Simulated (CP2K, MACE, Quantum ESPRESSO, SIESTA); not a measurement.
# Binding in WSe2 on Al(111) (50 atoms), from plane waves to learned potentials

How much energy holds the two parts of WSe2 on Al(111) (50 atoms) together at one geometry, and how far do cheaper bases, tight binding and learned potentials lie from plane waves?

The results are calculated values.

## (1) The cell

The cell holds 50 atoms (32 Al, 6 W and 12 Se), with edges of 5.75, 9.96 and 28.31 Å. Recipe: 1 layer(s) of WSe2 at its own lattice constant on a slab of Al(111) strained in the plane by up to 0.6 % to a common cell of 57 Å^2; gaps of 2.95 Å as starting values, 15 Å of vacuum, lowest layers held; not relaxed, displaced by a Gaussian of 0.01 Å. Lattice constants are starting values near those of PBE. Regions: Al(111), 32 atoms; WSe2, 18 atoms.

## (2) The reference input

Quantum ESPRESSO 7.5: Kohn-Sham DFT, PBE+D3(BJ), SSSP efficiency 1.3.0 pseudopotentials, plane waves. Its input, pw.in, for the unchanged cell:

```
&control
  calculation = 'scf'
  pseudo_dir = './pseudo'
  outdir = './tmp'
  disk_io = 'none'
  tprnfor = .true.
/
&system
  ibrav = 0
  nat = 50
  ntyp = 3
  ecutwfc = 45
  ecutrho = 360
  nosym = .true.
  occupations = 'smearing'
  smearing = 'fd'
  degauss = 0.003675
  vdw_corr = 'dft-d3'
  dftd3_version = 4
  dftd3_threebody = .false.
/
&electrons
  conv_thr = 2.5e-07
  electron_maxstep = 100
  mixing_beta = 0.2
  mixing_mode = 'local-TF'
  diagonalization = 'david'
/
ATOMIC_SPECIES
Al 26.982 Al.upf
W 183.840 W.upf
Se 78.971 Se.upf
CELL_PARAMETERS angstrom
5.75041 0.00000 0.00000
0.00000 9.96000 0.00000
0.00000 0.00000 28.30749
ATOMIC_POSITIONS crystal
Al 0.00282 0.16605 0.26476
Al 0.99813 0.00087 0.34653
Al 0.25303 0.08257 0.42986
Al 0.99957 0.16813 0.51142
[... 44 atom lines left out ...]
Se 0.66759 0.00014 0.73508
Se 0.66774 0.00023 0.61660
K_POINTS automatic
2 1 1 0 0 0
```

```console
$ OMP_NUM_THREADS=1 mpirun -np 4 pw.x -in pw.in > output.txt
```

Run time: 13 min. Hardware: 4 MPI ranks of Arm Neoverse V2, shared host; peak memory 9.2 GiB; 53 min of CPU time.

It converged with an r.m.s. force component of 0.19 eV/Å.

## (3) Programs and settings

Every level solves the same cells as single points, and levels with atom-centred bases add cells with ghost atoms. CPU time is summed over a level's finished runs, on a host shared with the other runs, so it is rough; the force column is the median over cells of the r.m.s. difference of force components from the reference.

| level | basis or training data | k-points | runs finished | CPU time | peak memory (GiB) | force difference (meV/Å) |
| --- | --- | --- | --- | --- | --- | --- |
| QE, PBE+D3(BJ) | plane waves, SSSP efficiency, 45/360 Ry | 2×1×1 | 7 of 7 | 6.1 h | 9.3 | reference |
| CP2K double zeta, PBE+D3(BJ) | DZVP-MOLOPT-SR, GTH-PBE potentials, 600 Ry | 2×1×1 | 9 of 9 | - | - | 12 |
| CP2K double zeta, PBE+D4 | DZVP-MOLOPT-SR, GTH-PBE potentials, 600 Ry | 2×1×1 | 9 of 9 | - | - | 9.4 |
| MACE MP-0b2 small | trained on PBE(+U) plane-wave data | - | 7 of 7 | - | - | 159 |
| MACE MP-0b3 medium | trained on PBE(+U) plane-wave data | - | 7 of 7 | - | - | 137 |

The reference's own r.m.s. force component runs from 187 to 212 meV/Å over these cells.

## (4) Interaction energy

Whole cell less its two parts, each frozen at its place in the whole and solved in the same cell at the same level, so that each level's energy zero cancels. The face is 57.27 Å²; the nearest atoms of the two parts stand 3.09 Å apart. Counterpoise: each part solved again with the other's basis functions left in place, without its atoms.

| level | interaction (eV) | per area (meV/Å²) | with counterpoise (meV/Å²) | pairwise dispersion term (meV/Å²) | the rest (meV/Å²) | net force on the upper part, outwards (eV/Å) |
| --- | --- | --- | --- | --- | --- | --- |
| QE, PBE+D3(BJ) | -2.085 | -36.4 | - | -38.1 | 1.7 | -0.35 |
| CP2K double zeta, PBE+D3(BJ) | -2.095 | -36.6 | -34.6 | -37.8 | 1.2 | -0.26 |
| CP2K double zeta, PBE+D4 | -1.853 | -32.4 | -30.4 | -33.5 | 1.2 | -0.22 |
| MACE MP-0b2 small | -1.327 | -23.2 | - | - | - | -0.94 |
| MACE MP-0b3 medium | -1.149 | -20.1 | - | - | - | -1.26 |

The rest is the uncorrected interaction less the dispersion term. Worked for the reference: -37328.4547 eV for the whole, less -17200.5961 and -20125.7739 eV for the parts, leaves -2.0847 eV; over 57.27 Å² that is -36.4 meV/Å², or -0.58 J/m².

## (5) Moving the upper part

The upper part is moved rigidly along the normal; energies are in meV/Å², less that of the unmoved cell at the same level, with no counterpoise.

| level | -0.3 Å | +0.4 Å | +1.2 Å | +3 Å |
| --- | --- | --- | --- | --- |
| QE, PBE+D3(BJ) | 1.79 | 4.10 | 15.81 | 29.63 |
| CP2K double zeta, PBE+D3(BJ) | 2.53 | 3.76 | 15.50 | 29.97 |
| CP2K double zeta, PBE+D4 | 2.66 | 3.50 | 14.63 | 27.83 |
| MACE MP-0b2 small | -3.81 | 6.66 | 19.69 | 23.18 |
| MACE MP-0b3 medium | -0.44 | 10.33 | 17.67 | 20.06 |

## (6) Outcome

With plane waves (PBE+D3(BJ)) the parts bind by 36.4 meV/Å² at this geometry: the dispersion term gives -38.1 and the rest 1.7 meV/Å². The reference's net force on the upper part is 0.35 eV/Å towards the lower one, so its minimum lies at another spacing. CP2K double zeta, PBE+D3(BJ) gives -36.6 meV/Å²; counterpoise takes 2.0 off the binding and leaves -34.6, farther from the reference, which lies between the two.

CP2K double zeta, PBE+D3(BJ) shares the reference's dispersion term within 1 meV/Å², so agreement with it tests only the rest. Other functionals: CP2K double zeta, PBE+D4 -32.4 (-30.4 with counterpoise) meV/Å², to be set against -36.6 (-34.6 with counterpoise) for PBE+D3(BJ) in the same program and basis. The learned potentials give -23.2 (MACE MP-0b2 small) and -20.1 (MACE MP-0b3 medium) meV/Å². They carry no dispersion term, so the fair yardstick is the reference without it, 1.7 meV/Å². MACE MP-0b2 small and MACE MP-0b3 medium lie over 10 meV/Å² from it. Among the positions run, the reference is lowest at the unmoved cell; MACE MP-0b2 small at -0.3 Å and MACE MP-0b3 medium at -0.3 Å.

**Limits.** The parts are frozen, so their deformation isn't counted. Without counterpoise, atom-centred bases tend to overbind, since each part borrows the other's functions; counterpoise can overcorrect a small basis. The parts also feel their periodic images across the vacuum, and no dipole correction is made. No level relaxed the geometry, so these aren't equilibrium binding energies. The cell is under 6 Å thick along one periodic direction, so every atom has periodic images of itself close by, which move with it. Spin–orbit coupling is left out, which matters for the levels of the heavy elements. The reference isn't exact: its cutoffs and mesh weren't converged further here. The learned potentials mimic data converged in k, so the sampling error of the reference's coarse mesh counts against them here, while programs on the same mesh share it. The reference has no spin polarisation, so local moments can't form. Where levels are smeared, the DFT runs use Fermi–Dirac occupations at 580 K (0.05 eV), and energies are free energies.

[Logs are printed without paths, hosts, clocks, repeated set-up lines and the standing remarks that a program may print on its own settings, such as how far it seeks lower states.]

[Hosts, paths, dates, database ids (printed as entryN), source tags and the programs' standing remarks are cut or masked in the printed files.]
